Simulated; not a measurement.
# Photoemission of amorphous Al2O3, part 6 of 6

How wide do site differences make the core lines of amorphous Al2O3?

DFT, r2SCAN, plane-wave PAW, default files, scalar-relativistic.

So far. Step 5 (Dynamics at 300 K): Beyond half the shortest lattice vector, 3.4 Å, g(r) counts periodic images.

## 7. Valence states (continued)

Valence density in the bc plane at fractional x = 0.383, with atoms of Al and O within 0.2 Å of it. It is the smooth field of the valence electrons, not physical close to the nuclei.

Values in e/Å³, 10 rows by 16 columns, each cell a mean:
```
0.0 0.1 0.2 0.9 3.2 3.6 1.4 0.4 0.1 0.1 0.1 0.2 0.1 0.0 0.0 0.0
0.0 0.1 0.2 1.1 4.2 4.8 1.7 0.4 0.1 0.1 0.2 0.1 0.1 0.0 0.0 0.0
0.2 0.1 0.1 0.3 0.5 0.5 0.2 0.2 0.5 1.0 0.8 0.3 0.1 0.1 0.2 0.3
1.1 0.4 0.1 0.1 0.1 0.1 0.1 0.2 0.8 1.8 1.4 0.4 0.1 0.2 0.8 1.6
0.6 0.2 0.1 0.0 0.0 0.0 0.0 0.1 0.3 0.5 0.4 0.2 0.1 0.2 0.5 1.0
0.1 0.1 0.0 0.0 0.0 0.0 0.1 0.1 0.1 0.1 0.1 0.1 0.1 0.1 0.1 0.1
0.4 0.3 0.1 0.1 0.1 0.1 0.4 0.7 0.6 0.3 0.1 0.1 0.2 0.1 0.1 0.3
4.2 2.7 0.7 0.2 0.2 0.5 2.4 5.3 3.7 0.9 0.2 0.1 0.1 0.1 0.4 1.8
3.7 2.5 0.7 0.2 0.1 0.4 1.7 3.4 2.3 0.6 0.1 0.0 0.0 0.1 0.3 1.6
0.3 0.3 0.2 0.2 0.3 0.4 0.3 0.4 0.3 0.2 0.1 0.1 0.1 0.1 0.1 0.2
```
Columns run along b (6.9 Å), rows up along c (6.9 Å). Atoms in or near the plane, at fractional coordinates: Al at (0.56, 0.90), Al at (0.62, 0.41), O at (0.47, 0.20), O at (0.03, 0.19), O at (0.31, 0.87).

ELF in the bc plane at fractional x = 0.383, with atoms of Al and O within 0.2 Å of it. It is the smooth field of the valence electrons, not physical close to the nuclei.

Values, 10 rows by 16 columns, each cell a mean:
```
0.03 0.05 0.32 0.74 0.77 0.70 0.74 0.40 0.02 0.01 0.04 0.10 0.07 0.03 0.02 0.02
0.05 0.06 0.41 0.78 0.71 0.64 0.79 0.43 0.07 0.12 0.12 0.09 0.05 0.02 0.03 0.06
0.52 0.30 0.15 0.47 0.68 0.59 0.28 0.18 0.59 0.79 0.71 0.43 0.09 0.11 0.41 0.57
0.80 0.68 0.28 0.07 0.10 0.07 0.06 0.37 0.73 0.80 0.80 0.59 0.11 0.32 0.78 0.83
0.71 0.46 0.14 0.07 0.12 0.07 0.04 0.24 0.58 0.66 0.56 0.28 0.06 0.20 0.62 0.78
0.17 0.08 0.03 0.04 0.07 0.05 0.06 0.13 0.10 0.03 0.02 0.05 0.14 0.07 0.10 0.19
0.54 0.51 0.32 0.09 0.06 0.24 0.51 0.71 0.70 0.31 0.04 0.09 0.15 0.07 0.09 0.35
0.68 0.77 0.74 0.31 0.18 0.70 0.78 0.58 0.75 0.75 0.24 0.05 0.05 0.08 0.47 0.78
0.71 0.80 0.70 0.15 0.04 0.49 0.75 0.71 0.79 0.63 0.17 0.03 0.03 0.14 0.61 0.81
0.51 0.42 0.21 0.22 0.39 0.34 0.26 0.35 0.41 0.19 0.07 0.08 0.05 0.04 0.17 0.43
```
Columns run along b (6.9 Å), rows up along c (6.9 Å). Atoms in or near the plane, at fractional coordinates: Al at (0.56, 0.90), Al at (0.62, 0.41), O at (0.47, 0.20), O at (0.03, 0.19), O at (0.31, 0.87).

Recipe: projected DOS times atomic cross section and asymmetry factor (linear light, 0° from the polarisation), occupied states only, Fermi edge at 20 K, a Lorentzian width of 0.05 eV growing by 0.05 eV per eV of binding energy, and a resolution of 0.45 eV. Curves are cut 10 eV under the photon energy, above any shell that the free atom's threshold puts out of reach, or at the lower edge of the window: 11.2 eV at 21.2 eV, 22.4 eV at 60 eV, 22.4 eV at 100 eV, 22.4 eV at 1486.7 eV and 22.4 eV at 5414.7 eV. Matrix elements of the solid and inelastic losses aren't modelled, nor non-dipole terms, which matter above 3 keV.

How the area divides among the shells (%):

```csv
shell,21.2 eV,60 eV,100 eV,1486.7 eV,5414.7 eV
Al 3s,0.3,0.7,0.9,5.8,8.8
O 2s,0.0,14.3,24.5,83.8,88.7
O 2p,99.6,83.9,73.1,9.3,2.1
```

The largest force component on a free atom is 0.044 eV/Å, a little over the usual target of 0.03 eV/Å.

## 8. Core holes

XPS shifts tell sites apart. Each chosen atom gets a core hole in a self-consistent pass of its own.

input.yaml reads:

```yaml
crystal:
  lattice:
    - [6.8943445962, 0.0, 0.0]
    - [0.0, 6.8943445962, 0.0]
    - [0.0, 0.0, 6.8943445962]
  atoms:
    - { symbol: Al_h, position: [0.9326904219, 0.773119771, 0.4103610143] }
    - { symbol: Al_h, position: [0.3181024471, 0.2401700844, 0.1108131019] }
    - { symbol: Al_h, position: [1.1646209263, 0.8694748308, 0.12547088] }
    - { symbol: Al, position: [0.5260092763, 1.1884494525, 0.7056505928] }
    - { symbol: Al, position: [0.8622641283, 0.2904145238, 0.4705635898] }
    - { symbol: Al, position: [0.4021821802, 0.5594894345, 0.901036083] }
    - { symbol: Al, position: [0.749238806, 0.6151224098, 0.1496007039] }
    - { symbol: Al, position: [0.9848031192, 0.5716965144, 0.8123934496] }
    - { symbol: Al, position: [0.4033230758, 0.6228297899, 0.4108718148] }
    - { symbol: Al, position: [0.914889831, 0.2062286222, -0.0987343961] }
    - { symbol: Al, position: [0.632793738, 0.8160835092, 0.7429403928] }
    - { symbol: Al, position: [0.5892959718, 0.0072390048, 0.3742722154] }
    - { symbol: O_h, position: [0.8571009349, 0.0381297723, 0.4142378247] }
    - { symbol: O_h, position: [0.0039939345, 0.3353361532, 0.6861121121] }
    - { symbol: O_h, position: [0.1939860324, 0.7684301093, 0.3713529446] }
    - { symbol: O, position: [0.3830780786, 0.4650580321, 0.2028147388] }
    - { symbol: O, position: [0.9179282286, 0.8039514329, 0.1390383902] }
    - { symbol: O, position: [0.4654887566, 0.5969478704, 0.6550954398] }
    - { symbol: O, position: [0.5861239272, 0.7135672931, -0.0282736658] }
    - { symbol: O, position: [0.8687110403, 0.7375087708, 0.6650248358] }
    - { symbol: O, position: [0.6229818435, 0.7458442674, 0.3465276397] }
    - { symbol: O, position: [0.60189761, 0.2739132985, 0.4796040852] }
    - { symbol: O, position: [0.1859382925, 0.6879441831, -0.0765866491] }
    - { symbol: O, position: [0.8962175639, 0.5019494429, 0.343680727] }
    - { symbol: O, position: [0.7176168916, 1.0706151338, 0.8349632212] }
    - { symbol: O, position: [1.0979197169, 1.1212193689, 0.0511935789] }
    - { symbol: O, position: [0.4114382963, 0.0251404373, 0.1904374019] }
    - { symbol: O, position: [0.4669715386, 0.963636671, 0.6068683892] }
    - { symbol: O, position: [0.3863766356, 0.3055645539, -0.1254065827] }
    - { symbol: O, position: [0.8357816581, 0.4381791083, -0.0221630084] }
kpoints:
  mp_grid: { grid: [2, 2, 2] }
scf:
  occupations: { method: fermi_dirac, width: 0.03 }
  n_extra_bands: 23
hamiltonian:
  xc: r2scan
  pseudopotentials: { kind: paw }
output:
  forces: true
  core_levels:
    shells: { Al_h: "2p", O_h: "1s" }
    counted_from: conduction_bottom
    add_spin: false
```

On the command line:

```console
dft run input.yaml --threads 3 --pin off --max-ram 8192MiB --backend cpu --events-out ev --progress --plain --runs-dir out
```

Numbers of over 12 decimals in the logs are rounded to 6 here.

What it wrote:

```text
[...]
Crystal: 30 atoms, lattice volume = 327.702 Å³
Basis set: ecut = 500 eV, 8385 PW (Γ), exchange–correlation on 216×216×216 points (64 copies of the dense FFT grid, shifted against one another)
Bands: 95, of which v1, the nominal top of the filled ones, is band 72 counted from 1 (71 counted from 0)
Symmetry: 1 space group operations
[...]
k-points: 8
[...]
SCF iter   1: F=—  HF=-16762.480855 eV  |F-HF|=—  |Δ(HF+E_count)|=         —  Δρ=8.23e-3  dr2=2.46e-1  dr2_τ=2.04e0  ethr=1.77e-3  ⟨swp⟩=6.1  Hψ=3420  notcnv=0  defer=72
[...]
SCF iter   8: F=-16763.658443 eV  HF=-16763.658443 eV  |F-HF|=2.73e-8  |Δ(HF+E_count)|=   1.28e-7  Δρ=3.10e-6  dr2=5.38e-8  dr2_τ=2.40e-9  ethr=6.94e-11  ⟨swp⟩=13.5  Hψ=4634  notcnv=0
SCF 1 converged in 8 iterations: F = -16763.658443 eV  dr2 = 5.38e-8
[...]
── core hole 1/6: 2p of Al_h 0 ──
── 2p of Al_h 0: 77.875 eV over the cell without the hole, in 11 iterations ──
── core hole 2/6: 2p of Al_h 1 ──
── 2p of Al_h 1: 77.289 eV over the cell without the hole, in 11 iterations ──
── core hole 3/6: 2p of Al_h 2 ──
── 2p of Al_h 2: 77.799 eV over the cell without the hole, in 14 iterations ──
── core hole 4/6: 1s of O_h 12 ──
── 1s of O_h 12: 532.682 eV over the cell without the hole, in 11 iterations ──
── core hole 5/6: 1s of O_h 13 ──
── 1s of O_h 13: 533.449 eV over the cell without the hole, in 11 iterations ──
── core hole 6/6: 1s of O_h 14 ──
── 1s of O_h 14: 532.935 eV over the cell without the hole, in 11 iterations ──
SCF converged after 8 iterations
Free energy (F): -16763.658443 eV
[...]
Internal energy: -16763.658443 eV  (E = F + TS)
E sigma→0 (E₀):  -16763.658443 eV
Fermi energy:    6.941748 eV
[...]
--- Forces (eV/Å), atoms counted from 1 ---
  atom   1  Al_h     0.01521579     0.00600554     0.00623347
  atom   2  Al_h     0.03188042    -0.02409155     0.02445582
  atom   3  Al_h     0.00017992    -0.01698111     0.01371142
  atom   4  Al      -0.00003110    -0.01760144     0.01072339
  atom   5  Al      -0.01742219    -0.02247191     0.00601643
  atom   6  Al       0.01370762     0.00277705    -0.01725373
  atom   7  Al      -0.02298046    -0.00645885    -0.03725513
  atom   8  Al      -0.01626325     0.00804601    -0.01212251
  atom   9  Al      -0.01627163     0.01205009     0.04073258
  atom  10  Al      -0.03407839    -0.01436401    -0.00311650
  atom  11  Al       0.01577702     0.00621542    -0.00201911
  atom  12  Al       0.02466050     0.03704121     0.00385872
  atom  13  O_h     -0.01246408    -0.00891450    -0.00235288
  atom  14  O_h      0.02370644     0.01609915     0.01277017
  atom  15  O_h      0.00875382     0.02438319    -0.00572561
  atom  16  O        0.00439619    -0.04105730    -0.04376455
  atom  17  O        0.02973415     0.02308067    -0.00972201
  atom  18  O       -0.00066955     0.00589134     0.00071567
  atom  19  O       -0.01327036     0.01807919     0.01616982
  atom  20  O        0.00633167    -0.00630794     0.01536230
  atom  21  O       -0.03485236    -0.00749311     0.01435724
  atom  22  O        0.00031639     0.01276915     0.01659167
  atom  23  O        0.00519677    -0.00695417    -0.00189477
  atom  24  O       -0.00534401     0.02033204    -0.00068407
  atom  25  O       -0.00178835     0.00572041     0.00152094
  atom  26  O        0.00129186    -0.01170694     0.00225276
  atom  27  O       -0.00412793    -0.00798627    -0.02304738
  atom  28  O       -0.00100280    -0.01263838    -0.00269457
  atom  29  O       -0.01958807     0.01241132    -0.02669378
  atom  30  O        0.01912741    -0.00582160     0.00288121
  max |Σ_I F_I| component: 1.21e-4 eV/Å
--- Band table (eV; the first three rows and the last of 8) ---
  k-point 0: bands = [... 68 lower, 4.1823, 4.3427, 4.7082, 4.9919, 8.8548, 11.6151, 11.8499, 12.1128, ... 19 higher]
  k-point 1: bands = [... 68 lower, 4.3085, 4.3892, 4.7164, 4.9041, 10.0539, 10.2811, 11.8034, 12.2897, ... 19 higher]
  k-point 2: bands = [... 68 lower, 4.2396, 4.3377, 4.4945, 4.9474, 9.9101, 10.7441, 11.7258, 12.0992, ... 19 higher]
  k-point 7: bands = [... 68 lower, 4.2950, 4.4276, 4.5709, 4.9156, 10.8188, 11.2918, 11.4590, 11.9058, ... 19 higher]
--- Core levels from the conduction bottom, as differences alone (as output.core_levels.counted_from types it; a hole's nearest image at 6.9 Å) ---
  the holes have no spin, as output.core_levels.add_spin types it
  atom         alike  shell      binding/eV   shift/eV difference/eV images/eV   SCF
  Al_h 0           1     2p               –     +0.000        77.875         –    11
  Al_h 1           1     2p               –     -0.586        77.289         –    11
  Al_h 2           1     2p               –     -0.076        77.799         –    14
  O_h 12           1     1s               –     +0.000       532.682         –    11
  O_h 13           1     1s               –     +0.767       533.449         –    11
  O_h 14           1     1s               –     +0.253       532.935         –    11
  the dataset of Al_h with a 2p hole: scattering error 0.001 eV (0.004 eV in the local channel); free atom: scalar-relativistic, large and small components
  the two lines of Al_h's 2p: 2p1/2 +0.276 eV and 2p3/2 -0.138 eV off its levels, 1 : 2 in strength
  the dataset of O_h with a 1s hole: scattering error 0.001 eV (0.001 eV in the local channel); free atom: scalar-relativistic, large and small components
```

Wall time 2.2 min (3 threads of Intel Xeon at 2.80GHz (Skylake/Cascade Lake), shared host); peak memory 1.6 GiB.

Levels are total-energy differences with one electron taken from the core. The electron stays in the lowest empty state, so these are excitation energies, not binding energies. The hole's nearest image is 6.9 Å away, and the holes carry no spin, so absolute levels are rough.

```csv
atom,region,shell,level (eV),shift (eV),"potential at nucleus, shift (V)",j lines (eV),doubts
Al1,-,2p,77.87,+0.08,-0.48,78.15 / 77.74,-
Al2,-,2p,77.29,-0.51,-1.16,77.56 / 77.15,-
Al3,-,2p,77.80,+0.00,+0.00,78.08 / 77.66,-
O13,-,1s,532.68,-0.25,+0.08,-,-
O14,-,1s,533.45,+0.51,+0.96,-,-
O15,-,1s,532.93,+0.00,+0.00,-,-
```

Levels of p, d and f shells are means over their two j lines, weighted by degeneracy; the splitting comes from the atom's own solve. Shifts count from the last listed atom of each element. With the electron kept in the cell, its attraction to the hole differs by site and enters these shifts. A higher potential at the nucleus binds core electrons more tightly, so that column is a rough initial-state shift.

The Al 2p lines of the listed atoms alone (other atoms of the cell aren't counted), as Gaussians 0.3 eV wide, no depth weighting. The intensity by Al 2p level; read off at these points:

Al 2p level (eV), intensity (%) and a bar:
```
    76.60          0 
    76.70          0 
    76.80          1 
    76.90          7 ##
    77.00         22 #######
    77.10         41 ############
    77.16         45 #############
    77.20         42 #############
    77.30         26 ########
    77.40         23 #######
    77.50         49 ###############
    77.60         87 ##########################
    77.68        100 ##############################
    77.70         99 ##############################
    77.80         71 #####################
    77.90         40 ############
    78.00         37 ###########
    78.10         43 #############
    78.20         35 ##########
    78.30         16 #####
    78.40          4 #
    78.50          1 
    78.60          0 
    78.70          0
```

The O 1s lines of the listed atoms alone (other atoms of the cell aren't counted), as Gaussians 0.3 eV wide, no depth weighting. Intensity against O 1s level; read off at these points:

```csv
O 1s level (eV),intensity (%)
532.10,0.00253
532.20,0.0663
532.30,0.927
532.40,7.19
532.50,30.0
532.60,69.4
532.70,96.0
532.80,100.0
532.90,97.8
533.00,75.6
533.10,37.7
533.20,21.6
533.30,42.8
533.40,76.1
533.45,81.9
533.50,75.6
533.60,40.6
533.70,11.8
533.80,1.85
533.90,0.159
534.00,0.00726
```

At this level the gap is 3.84 eV on the k-mesh of the self-consistent run, which can miss the band edges.

## 9. Results

| Property | Result |
| --- | --- |
| strongest listed peak within 13 eV of the zero, at 1486.7 eV | 4.8 eV binding, led by O 2p |
| strongest listed peak within 13 eV of the zero, at 21.2 eV | 2.1 eV binding, mostly O 2p |
| spread of the Al level over the listed sites | 0.59 eV |
| spread of the O level over the listed sites | 0.77 eV |

In words: Over the listed sites the core levels spread as follows: Al 0.59 eV and O 0.77 eV. Among the sites run, the most bound Al 2p level is that of Al1, bonded to 6 O; the least bound, 0.59 eV shallower, that of Al2, bonded to 4 O. That is the order that electronegative neighbours give as a rule, though screening of the hole enters too. Among the sites run, the most bound O 1s level is that of O14, bonded to 3 Al; the least bound, 0.77 eV shallower, that of O13, bonded to 3 Al. These are excitation energies with the electron kept in the cell, so its attraction to the hole, which differs by site, enters the order. At 21.2 eV the valence spectrum has its highest listed peak within 10.8 eV at 2.1 eV (O 2p). At 1486.7 eV the valence spectrum has its highest listed peaks within 13 eV at 2.4 eV (O 2p), 3.1 eV (O 2p), 4.8 eV (mixed, O 2p leading) and 6.0 eV (mixed, Al 3s leading), and the deeper O 2s line at 18.6 eV is higher still. The shell named is the one with most of the intensity, cross sections included, not always the one with most states there. The spectra rest on a 2×2×2 mesh, so closely spaced maxima can be ripples of the mesh. The dynamics last under a picosecond in a cell of a few dozen atoms, so the model holds more coordination defects than a real glass, and only a few sites got holes.

[Logs are printed without paths, hosts, clocks, repeated set-up lines and the standing remarks that a program may print on its own settings, such as how far it seeks lower states.]

[Hosts, paths, dates, database ids (printed as entryN), source tags and the programs' standing remarks are cut or masked in the printed files.]

[Maps of the electrostatic potential energy from the program leave out the sawtooth potential of an applied field or a dipole correction, so their vacuum need not be flat; work functions include it.]
